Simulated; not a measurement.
# Al(111) / 4 layers Ti(0001) / Al(111): conductance against the length of the lead, part 2 of 2

Aim: how far does the length of the lead move the conductance of Al(111) / 4 layers Ti(0001) / Al(111), and what does each rung cost?

unnamed code; plane-wave DFT, PBE, PAW files; ballistic transport by layer matching (Landauer), zero bias.

So far, transmission per spin nearest the Fermi level: step 3 (rung 3) 0.281. Also lead conductance per cell (G₀): step 3 1.32.

## (4) Rung 4

This rung of a ladder sets the length of the lead to 13 layers.

System of this step: Al(111) / 4 layers Ti(0001) / Al(111). The cell holds 17 atoms: 13 Al and 4 Ti. Cell: a = 2.862 Å, b = 2.862 Å, c = 40.337 Å, α = 90.0°, β = 90.0°, γ = 120.0°. It derives from Al and Ti. Regions: lead, 13 atoms (13 Al); films, 4 atoms (4 Ti). The structure is stacked along c, and the current runs across the ab planes.

input.yaml

```yaml
crystal:
  lattice:
    - [2.862347037, 0.0, 0.0]
    - [-1.4311735185, 2.4788652485, 0.0]
    - [0.0, 0.0, 40.3370370149]
  atoms:
    - { symbol: Al, position: [0.0, 0.0, 0.0289696113] }
    - { symbol: Al, position: [0.3333333333, 0.6666666667, 0.086908834] }
    - { symbol: Al, position: [0.6666666667, 0.3333333333, 0.1448480567] }
    - { symbol: Al, position: [0.0, 0.0, 0.2027872793] }
    - { symbol: Al, position: [0.3333333333, 0.6666666667, 0.260726502] }
    - { symbol: Al, position: [0.6666666667, 0.3333333333, 0.3186657246] }
    - { symbol: Ti, position: [0.0, 0.0, 0.3784840992] }
    - { symbol: Ti, position: [0.3333333333, 0.6666666667, 0.4401816255] }
    - { symbol: Ti, position: [0.0, 0.0, 0.5018791518] }
    - { symbol: Ti, position: [0.3333333333, 0.6666666667, 0.5635766782] }
    - { symbol: Al, position: [0.6666666667, 0.3333333333, 0.6233950527] }
    - { symbol: Al, position: [0.0, 0.0, 0.6813342754] }
    - { symbol: Al, position: [0.3333333333, 0.6666666667, 0.739273498] }
    - { symbol: Al, position: [0.6666666667, 0.3333333333, 0.7972127207] }
    - { symbol: Al, position: [0.0, 0.0, 0.8551519433] }
    - { symbol: Al, position: [0.3333333333, 0.6666666667, 0.913091166] }
    - { symbol: Al, position: [0.6666666667, 0.3333333333, 0.9710303887] }
kpoints:
  mp_grid: { grid: [13, 13, 1] }
hamiltonian:
  xc: pbe
scf:
  occupations: { method: fermi_dirac, width: 0.1 }
output:
  transmission:
    leads: [[0, 1]]
    kmesh: [20, 20]
    e_range: [-0.27, 0.27]
    de: 0.036
```

Launch:

```
$ dft run input.yaml --threads 4 --pin off --max-ram 8192MiB --backend cpu --events-out ev --progress --plain --runs-dir out
```

Numbers of over 12 decimals in the logs are rounded to 6 here.

Output:

```text
[...]
Crystal: 17 atoms, lattice volume = 286.206 Å³
Basis set: ecut = 420 eV, 5619 PW (Γ)
Bands: 61, of which v1, the nominal top of the filled ones, is band 44 counted from 1 (43 counted from 0)
Symmetry: 12 space group operations
[...]
k-points: 21 of 169
[...]
--- Transmission ---
  basis      : 61 plane waves across, 50 finite elements along
  points     : 44, standing for a mesh of 20 x 20
[...]
filled         : 53.2 meV under the level at which it is neutral
    channels       : 1.322500e0 a spin
[...]
slowest decay  : 0.0307 /Å at (0.3500, 0.3000)
  junction   : crystal 0 to crystal 0, -0.70 to 37.30 Å
    transmission   : 2.954134e-1 a spin
[...]
resistance     : 2.3850e-3 Ω µm² beyond half of each lead's own
[key lines of the parts left out:]
SCF converged after 8 iterations
Free energy (F): -16986.610074 eV
Fermi energy:    9.116393 eV
```

Run time: 34 s. Hardware: 4 threads of Arm Neoverse V1, shared host; peak memory 0.9 GiB; 2.1 min of CPU time.

This step gave:

```yaml
free_energy: -16986.6101 eV
energy_at_zero_smearing: -16986.4230 eV
fermi_energy: 9.116 eV
step_of_the_lead_s_potential: 1.6 meV
estimated_errors_of_the_lead_s_conductance: 0, 6.3, 1.7 % (band edges, k-mesh, distance from neutral)
lead_conductance_per_cell: 1.318 G₀
junction_conductance_per_cell: 0.2974 G₀
estimated_errors_of_the_junction_s_conductance: 0.2, 0, 16.5, 1.9, 5.1 % (energy step, band edges, k-mesh, leads' steps, distance from neutral)
area_resistance_that_the_stack_adds_contact_term_taken_off_spin_by_spin: 2.385 fΩ m²
```

The conductance of the junction is 3.2e14 S/m², 0.22 % under the 3.3e14 S/m² of the last finished run, within the error estimates, leads' steps apart, of 17 and 16 %.

## (5) Rung 5

This rung of a ladder sets the length of the lead to 16 layers.

System of this step: Al(111) / 4 layers Ti(0001) / Al(111). The cell holds 20 atoms: 16 Al and 4 Ti. Its edges and angles: a = 2.862 Å, b = 2.862 Å, c = 47.348 Å, α = 90.0°, β = 90.0°, γ = 120.0°. It derives from Al and Ti. Regions: lead, 16 atoms (16 Al); films, 4 atoms (4 Ti). The structure is stacked along c, and the current runs across the ab planes.

input.yaml

```yaml
crystal:
  lattice:
    - [2.862347037, 0.0, 0.0]
    - [-1.4311735185, 2.4788652485, 0.0]
    - [0.0, 0.0, 47.3483267224]
  atoms:
    - { symbol: Al, position: [0.0, 0.0, 0.0246798222] }
    - { symbol: Al, position: [0.3333333333, 0.6666666667, 0.0740394666] }
    - { symbol: Al, position: [0.6666666667, 0.3333333333, 0.123399111] }
    - { symbol: Al, position: [0.0, 0.0, 0.1727587553] }
    - { symbol: Al, position: [0.3333333333, 0.6666666667, 0.2221183997] }
    - { symbol: Al, position: [0.6666666667, 0.3333333333, 0.2714780441] }
    - { symbol: Al, position: [0.0, 0.0, 0.3208376885] }
    - { symbol: Al, position: [0.3333333333, 0.6666666667, 0.3701973329] }
    - { symbol: Ti, position: [0.6666666667, 0.3333333333, 0.4211578663] }
    - { symbol: Ti, position: [0.0, 0.0, 0.4737192888] }
    - { symbol: Ti, position: [0.6666666667, 0.3333333333, 0.5262807112] }
    - { symbol: Ti, position: [0.0, 0.0, 0.5788421337] }
    - { symbol: Al, position: [0.3333333333, 0.6666666667, 0.6298026671] }
    - { symbol: Al, position: [0.6666666667, 0.3333333333, 0.6791623115] }
    - { symbol: Al, position: [0.0, 0.0, 0.7285219559] }
    - { symbol: Al, position: [0.3333333333, 0.6666666667, 0.7778816003] }
    - { symbol: Al, position: [0.6666666667, 0.3333333333, 0.8272412447] }
    - { symbol: Al, position: [0.0, 0.0, 0.876600889] }
    - { symbol: Al, position: [0.3333333333, 0.6666666667, 0.9259605334] }
    - { symbol: Al, position: [0.6666666667, 0.3333333333, 0.9753201778] }
kpoints:
  mp_grid: { grid: [13, 13, 1] }
hamiltonian:
  xc: pbe
scf:
  occupations: { method: fermi_dirac, width: 0.1 }
output:
  transmission:
    leads: [[0, 1]]
    kmesh: [20, 20]
    e_range: [-0.27, 0.27]
    de: 0.036
```

Output:

```text
[...]
Crystal: 20 atoms, lattice volume = 335.954 Å³
Basis set: ecut = 420 eV, 6567 PW (Γ)
Bands: 68, of which v1, the nominal top of the filled ones, is band 48 counted from 1 (47 counted from 0)
Symmetry: 12 space group operations
[...]
k-points: 21 of 169
[...]
--- Transmission ---
  basis      : 61 plane waves across, 59 finite elements along
  points     : 44, standing for a mesh of 20 x 20
[...]
filled         : 53.0 meV under the level at which it is neutral
    channels       : 1.322500e0 a spin
[...]
slowest decay  : 0.0307 /Å at (0.3500, 0.3000)
  junction   : crystal 0 to crystal 0, 0.70 to 45.71 Å
    transmission   : 2.952437e-1 a spin
[...]
resistance     : 2.3842e-3 Ω µm² beyond half of each lead's own
[key lines of the parts left out:]
SCF converged after 8 iterations
Free energy (F): -18599.131776 eV
Fermi energy:    8.934682 eV
```

The job ended after 38 s (4 threads; peak memory 1 GiB; 2.4 min of CPU time).

This step gave:

```yaml
free_energy: -18599.1318 eV
energy_at_zero_smearing: -18598.9234 eV
fermi_energy: 8.935 eV
step_of_the_lead_s_potential: 1.3 meV
estimated_errors_of_the_lead_s_conductance: 0, 6.3, 1.6 % (band edges, k-mesh, distance from neutral)
estimated_errors_of_the_junction_s_conductance: 0.2, 0, 16.4, 1.5, 5.6 % (energy step, band edges, k-mesh, leads' steps, distance from neutral)
area_resistance_that_the_stack_adds_contact_term_taken_off_spin_by_spin: 2.384 fΩ m²
```

Per spin. The transmission, zone mean by energy, zero at the Fermi level:

```tsv
energy (eV)	transmission, zone mean
-0.270	0.341
-0.234	0.290
-0.198	0.317
-0.162	0.353
-0.126	0.366
-0.090	0.356
-0.054	0.282
-0.018	0.280
0.018	0.295
0.054	0.318
0.090	0.332
0.126	0.325
0.162	0.351
0.198	0.367
0.234	0.395
0.270	0.420
```

The conductance of the junction is 3.2e14 S/m², 0.031 % over the 3.2e14 S/m² of the last finished run, within the error estimates, leads' steps apart, of 16 and 16 %.

## (6) The ladder

Times are for 4 threads of Arm Neoverse V1, shared host. The runs compared:

```tsv
no.	rung (layers)	conductance of the junction (S/m²)	area resistance that the stack adds (contact term taken off, spin by spin) (fΩ m²)	time	memory (GiB)
1	10	3.25e14	2.380	28 s	0.72
2	13	3.25e14	2.385	34 s	0.90
3	16	3.25e14	2.384	38 s	1.0
```

The runs together. Table of transmission, zone mean by energy, zero at the Fermi level:

```tsv
energy (eV)	10	13	16
-0.270	0.339	0.343	0.341
-0.234	0.287	0.286	0.290
-0.198	0.317	0.313	0.317
-0.162	0.354	0.350	0.353
-0.126	0.365	0.364	0.366
-0.090	0.357	0.362	0.356
-0.054	0.281	0.278	0.282
-0.018	0.281	0.281	0.280
0.018	0.297	0.295	0.295
0.054	0.317	0.311	0.318
0.090	0.330	0.320	0.332
0.126	0.330	0.349	0.325
0.162	0.346	0.342	0.351
0.198	0.367	0.369	0.367
0.234	0.398	0.393	0.395
0.270	0.414	0.408	0.420
```

## (7) What came out

```yaml
conductance_length_of_the_lead_10: 0.3254×10¹⁵ S/m²
conductance_length_of_the_lead_13: 0.3247×10¹⁵ S/m²
conductance_length_of_the_lead_16: 0.3248×10¹⁵ S/m²
```

Over the ladder the conductance spans 0.25 %. Distance from the last rung (16, 38 s): 7: 0.22 % in 23 s; 10: 0.18 % in 28 s; 13: 0.031 % in 34 s. From 7 on, every rung lies within 2 % of the last, at 61 % of its time. That rung is coarser than advised, so other results of it aren't to be trusted. The area resistance, a difference of two terms and so more sensitive, spans 2.38 to 2.38 fΩ m² over the rungs at advised settings. The last rung is a reference, not a proven limit, and errors from the settings that all rungs share don't show in this ladder. Among the rungs at advised settings, the program's error estimate for the conductance, leads' steps apart, is near 17 %. Ti(0001) is compressed by 3.0 % in plane to fit Al(111), at its own atomic volume.

[Logs are printed without paths, hosts, clocks, repeated set-up lines and the standing remarks that a program may print on its own settings, such as how far it seeks lower states.]

[Hosts, paths, dates, database ids (printed as entryN), source tags and the programs' standing remarks are cut or masked in the printed files.]
